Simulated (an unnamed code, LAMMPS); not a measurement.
## Finding the fault: ionic liquid ethylpyridinium formate at 350 K (176 atoms)

Program: the unnamed code. The cell: 64 C, 8 N, 88 H and 16 O.

Contents of input.yaml:

```yaml
crystal:
  lattice:
    - [12.35495, 0.0, 0.0]
    - [0.0, 12.35495, 0.0]
    - [0.0, 0.0, 12.35495]
  atoms:
    - { symbol: C, position: [0.48585, 0.2544, 0.36327] }
    - { symbol: C, position: [0.53302, 0.3366, 0.44626] }
    - { symbol: "N", position: [0.64589, 0.3549, 0.41488] }
    - { symbol: C, position: [0.68752, 0.45287, 0.39334] }
    - { symbol: C, position: [0.7981, 0.45876, 0.36335] }
    - { symbol: C, position: [0.86548, 0.36778, 0.37603] }
    - { symbol: C, position: [0.8165, 0.27451, 0.41515] }
    - { symbol: C, position: [0.71088, 0.27283, 0.43808] }
    - { symbol: H, position: [0.48451, 0.28244, 0.27991] }
    - { symbol: H, position: [0.40758, 0.2247, 0.39393] }
    - { symbol: H, position: [0.53483, 0.17822, 0.36498] }
    - { symbol: H, position: [0.49246, 0.41315, 0.45689] }
    - { symbol: H, position: [0.51699, 0.29081, 0.52626] }
    - { symbol: H, position: [0.62339, 0.51207, 0.38734] }
    - { symbol: H, position: [0.83971, 0.53384, 0.3351] }
    - { symbol: H, position: [0.94964, 0.37426, 0.36251] }
    - { symbol: H, position: [0.8589, 0.20258, 0.42614] }
    - { symbol: H, position: [0.68634, 0.19854, 0.47216] }
    [... 152 atom lines left out ...]
    - { symbol: O, position: [0.47362, 0.56146, 0.2346] }
    - { symbol: H, position: [0.37744, 0.6785, 0.30567] }
    - { symbol: O, position: [0.66321, 0.02423, 0.42265] }
    - { symbol: C, position: [0.63783, 0.95406, 0.35764] }
    - { symbol: O, position: [0.60454, 0.9646, 0.25855] }
    - { symbol: H, position: [0.64553, 0.86977, 0.38002] }
kpoints:
  mp_grid: { grid: [1, 1, 1] }
hamiltonian:
  xc: pbe
  dispersion: d4
scf:
  occupations: { method: methfessel_paxton, width: 2.0 }
  max_iter: 100
output:
  forces: true
```

The run is started by

```bash
dft run input.yaml --threads 4 --pin off --max-ram 8192MiB --backend cpu --events-out ev --progress --plain --runs-dir out
```

Numbers of over 12 decimals in the logs are rounded to 6 here.

Output:

```text
band count auto-derived: 550, from the close of a first SCF at 416 (N_el = 480.0; filled up to band 240; 416 by the electrons, moments and atoms)
Engine: dft, aarch64-unknown-linux-gnu
Pseudopotentials: kind: paw
Pseudopotential: C, paw, valence charge 4, recommended cutoff 420 eV (normal), C.paw
Pseudopotential: N, paw, valence charge 5, recommended cutoff 420 eV (normal), N.paw
Pseudopotential: H, paw, valence charge 1, recommended cutoff 420 eV (normal), H.paw
Pseudopotential: O, paw, valence charge 6, recommended cutoff 420 eV (normal), O.paw
[... 5 lines on functional and potentials left out ...]
Crystal: 176 atoms, lattice volume = 1885.919 Å³
Basis set: ecut = 420 eV, 37073 PW (Γ), exchange–correlation on 180×180×180 points (8 copies of the dense FFT grid, shifted against one another)
Bands: 416, of which v1, the nominal top of the filled ones, is band 240 counted from 1 (239 counted from 0)
Symmetry: 1 space group operations
Space group: P1 (ITA 1), of the structure as read, at distance tolerance 1.2e-4 Å
k-points: 1
[... 9 lines on functional and potentials left out ...]
Initial density: superposition of atomic densities (neutral atoms: chi_scale 0, normalization atom), corrected by the library's trained network
Initial wavefunctions: pseudopotential atomic-orbital guess
Functional: x = pbe(κ = 0.804, μ = 0.219515), c = pbe(β = 0.066725)
SCF iter   1: F=—  HF=-29605.151431 eV  |F-HF|=—  |Δ(HF+E_count)|=         —  Δρ=6.95e-3  dr2=1.38e0  ethr=1.77e-3  ⟨swp⟩=7.0  Hψ=1960  notcnv=0
preconditioner: auto → LDOS  [insulator: Δε(μ)=2.140 eV  Ē_g=15.633 eV  σ=2.000 eV  W_gap=0.78  n_scr=340 (ndim 8)  ℏωp=18.7 eV  f_vac=0.222  D(μ)=8.61/eV (n_scr^D=26)  ε∞_Penn≈2.4  β→1.0]
SCF iter   2: F=—  HF=-29605.098542 eV  |F-HF|=—  |Δ(HF+E_count)|=   5.29e-2  S|Δr|=    0.00e0  Δρ=5.57e-3  dr2=1.01e0  ethr=2.88e-4  ⟨swp⟩=2.0  Hψ=658  notcnv=0
SCF iter   3: F=—  HF=-29604.866112 eV  |F-HF|=—  |Δ(HF+E_count)|=   2.32e-1  S|Δr|=    0.00e0  Δρ=1.77e-3  dr2=7.98e-2  ethr=2.11e-4  ⟨swp⟩=2.0  Hψ=586  notcnv=0
SCF iter   4: F=—  HF=-29604.849074 eV  |F-HF|=—  |Δ(HF+E_count)|=   1.70e-2  S|Δr|=    0.00e0  Δρ=3.77e-4  dr2=3.63e-3  ethr=1.66e-5  ⟨swp⟩=2.0  Hψ=647  notcnv=0
SCF iter   5: F=—  HF=-29604.849267 eV  |F-HF|=—  |Δ(HF+E_count)|=   1.93e-4  S|Δr|=    0.00e0  Δρ=1.68e-4  dr2=6.20e-4  ethr=7.56e-7  ⟨swp⟩=2.0  Hψ=612  notcnv=0
SCF iter   6: F=—  HF=-29604.849299 eV  |F-HF|=—  |Δ(HF+E_count)|=   3.23e-5  S|Δr|=    0.00e0  Δρ=5.64e-5  dr2=5.22e-5  ethr=1.29e-7  ⟨swp⟩=3.0  Hψ=647  notcnv=0
SCF iter   7: F=—  HF=-29604.852325 eV  |F-HF|=—  |Δ(HF+E_count)|=   3.03e-3  S|Δr|=    0.00e0  Δρ=1.86e-5  dr2=5.40e-6  ethr=1.09e-8  ⟨swp⟩=2.0  Hψ=702  notcnv=0
SCF iter   8: F=—  HF=-29604.852329 eV  |F-HF|=—  |Δ(HF+E_count)|=   4.68e-6  S|Δr|=    0.00e0  Δρ=6.33e-6  dr2=6.31e-7  ethr=1.12e-9  ⟨swp⟩=2.0  Hψ=696  notcnv=0
SCF iter   9: F=-29604.852329 eV  HF=-29604.852330 eV  |F-HF|=1.24e-8  |Δ(HF+E_count)|=   2.80e-7  S|Δr|=    0.00e0  Δρ=2.06e-6  dr2=6.65e-8  ethr=2.08e-11  ⟨swp⟩=14.0  Hψ=2156  notcnv=0
SCF 1, on 416 bands, converged in 9 iterations: F = -29604.852329 eV; the run's SCF on all bands comes behind
  greatest PAW one-centre occupation: 0.877 electrons in one spin orbital (limit 2), on the O atom at site 168 (counted from 0), in its partial waves of l = 0
The result of the SCF on 416 bands, without a stress, told ahead of the SCF on all bands, whose result is the run's:
SCF converged after 9 iterations
Stability not checked: this state was not tested for a lower state beside it, because cold or Methfessel-Paxton smearing, or corrected tetrahedra, fill the levels in a way that the test cannot read (fill_not_monotonic; see scf.lower_state_search)
Free energy (F): -29604.852329 eV
Harris-Foulkes:  -29604.852330 eV  (|F-HF|=1.24e-8)
Internal energy: -29611.398499 eV  (E = F + TS)
E sigma→0 (E₀):  -29606.488872 eV
[...]
Σ components = -29604.852329   (vs F -29604.852329, Δ=0.00e0)
--- Forces (eV/Å), atoms counted from 1 ---
  atom   1  C      0.32920040    -0.55498996     0.75260452
  atom   2  C     -1.36838863    -1.92832647     0.12082184
  atom   3  N     -0.89836539    -0.21284819     2.61065248
  atom   4  C      1.17555099     0.20939019    -1.66737096
  atom   5  C     -0.09453597     0.68867489     0.24294741
  atom   6  C     -1.82508802     0.69416073     0.02535329
  atom   7  C      1.21576836     1.12897592    -0.49339054
  atom   8  C      0.76884929    -1.08437594    -0.33808196
  atom   9  H     -0.32145688     0.26950395    -0.07742663
  atom  10  H     -0.12343041     0.39535452    -0.48585471
  atom  11  H      0.01574556     0.59178243    -0.00321796
  atom  12  H     -0.39517262     0.41643063    -0.43388479
  atom  13  H      1.34697552     1.13898929    -0.96636037
  atom  14  H      0.32351567     0.74100089    -0.21968246
[...]
max |Σ_I F_I| component: 1.88e-4 eV/Å
--- Band table (eV) ---
  k-point 0: bands = ["-20.9195", "-20.8054", "-20.7338", "-20.6706", [... 400 levels ...], "10.9451", "11.0093", "11.0398", "11.0728", "11.0896", "11.1541", "11.1678", "11.1967", "11.2113", "11.2566", "11.2854", "11.3328"]
Bands: 550, of which v1, the nominal top of the filled ones, is band 240 counted from 1 (239 counted from 0)
Initial density: handed on by an earlier stage of this run
iter 1 solved again at ethr=1.31e-7 eV; its pass at ethr=3.10e-3 eV (dr2=6.28e-4 eV) is discarded
SCF iter   1: F=—  HF=-29604.849375 eV  |F-HF|=—  |Δ(HF+E_count)|=         —  Δρ=2.13e-6  dr2=6.92e-8  ethr=1.31e-7  ⟨swp⟩=12.0  Hψ=5035  notcnv=0
eigensolver tolerance schedule: the retry pair's looser diagonalisation over-reported the residual by 9070.47 of it (diagonalisation noise at 0.62 of the residual, at the tolerance the schedule requests for it); recorded, not acted on — ethr = c·dr2/N_el stays at c = 1.0e-1
preconditioner: auto → LDOS  [insulator: Δε(μ)=2.206 eV  Ē_g=18.124 eV  σ=2.000 eV  W_gap=0.79  n_scr=340 (ndim 8)  ℏωp=18.7 eV  f_vac=0.221  D(μ)=9.87/eV (n_scr^D=26)  ε∞_Penn≈2.1  β→1.0]
SCF iter   2: F=—  HF=-29604.852330 eV  |F-HF|=—  |Δ(HF+E_count)|=   2.95e-3  S|Δr|=    0.00e0  Δρ=1.62e-6  dr2=5.62e-8  ethr=1.44e-11  ⟨swp⟩=8.0  Hψ=1903  notcnv=0
SCF iter   3: F=-29604.852330 eV  HF=-29604.852330 eV  |F-HF|=4.94e-9  |Δ(HF+E_count)|=   1.50e-8  S|Δr|=    0.00e0  Δρ=6.24e-7  dr2=7.79e-9  ethr=1.17e-11  ⟨swp⟩=2.0  Hψ=1568  notcnv=0
SCF 2 converged in 3 iterations: F = -29604.852330 eV  dr2 = 7.79e-9
SCF converged after 12 iterations (9 of them on 416 bands)
Stability not checked: this state was not tested for a lower state beside it, because cold or Methfessel-Paxton smearing, or corrected tetrahedra, fill the levels in a way that the test cannot read (fill_not_monotonic; see scf.lower_state_search)
Free energy (F): -29604.852330 eV
Harris-Foulkes:  -29604.852330 eV  (|F-HF|=4.94e-9)
Internal energy: -29611.398628 eV  (E = F + TS)
E sigma→0 (E₀):  -29606.488904 eV
Entropy (-TS):   6.546299 eV (37.195 meV/atom)
Fermi energy:    1.124482 eV
Step filling:    the computed levels leave a gap of 2.2060 eV = 1.1 smearing widths at the electron count; against every level under it full and every level over it empty, smearing changes F+E_penalty+E_count by +4600.062 meV and its σ→0 estimate by +2963.487 meV
--- Per-component energies (eV) ---
  E_band       = -3731.380276
  E_kinetic    = 10866.519078
  E_local      = -33968.328167  (includes V_loc(G=0)·N_el)
  E_nonlocal   = 3043.949916
  E_hartree    = 12225.712613
  E_xc         = -5493.535212
  E_vxc        = -6895.167590  (∫ρ·V_xc dr)
  E_paw        = -9962.250460  (= ΣΔE_a)
  E_vpaw       = -1229.698098  (= ΣTr[D̂ρ^β])
  E_aug_tail   = -0.080306  (compensation charges beyond the density's cutoff)
  E_ewald      = -6313.806313
  E_disp       = -9.579778  (pairwise vdW)
  E_smearing   = 6.546299  (= −TS)
  E_closure    = -0.000000  (closes the sum)
  Σ components = -29604.852330   (vs F -29604.852330, Δ=0.00e0)
--- Forces (eV/Å), atoms counted from 1 ---
[...]
atom  12  H     -0.39516358     0.41641178    -0.43388812
  atom  13  H      1.34698057     1.13900240    -0.96637954
  atom  14  H      0.32350876     0.74100865    -0.21968237
[...]
atom 175  O      0.30209063     0.12370781     1.18828847
  atom 176  H      0.11736424    -1.26972157     0.57323708
  max |Σ_I F_I| component: 6.86e-5 eV/Å
--- Band table (eV) ---
  k-point 0: bands = ["-20.9195", "-20.8054", "-20.7338", "-20.6706", [... 534 levels ...], "15.5835", "15.6272", "15.6541", "15.6709", "15.7229", "15.7342", "15.7740", "15.7908", "15.8537", "15.8633", "15.9170", "15.9316"]
```

Run time: 62 s. Hardware: 4 threads of Arm Neoverse V2, shared host; peak memory 2.9 GiB; 4 min of CPU time.

Against a sound run (Kohn-Sham DFT, PBE+D4, PAW (set soft_2), plane waves):

* r.m.s. difference of force components: 154.4 meV/Å
* longest difference of force vectors: 804.8 meV/Å
* force difference over r.m.s. force: 16.49 %

Q: Name the fault and the fix.

A smearing of electronvolts: scf.occupations.method = "methfessel_paxton" and scf.occupations.width = 2.0.

The fix is to set scf.occupations.method back to "fixed" and take out scf.occupations.width.

The run converged all the same, so the exit status doesn't show the fault.

[Logs are printed without paths, hosts, clocks, repeated set-up lines and the standing remarks that a program may print on its own settings, such as how far it seeks lower states.]

[Hosts, paths, dates, database ids (printed as entryN), source tags and the programs' standing remarks are cut or masked in the printed files.]
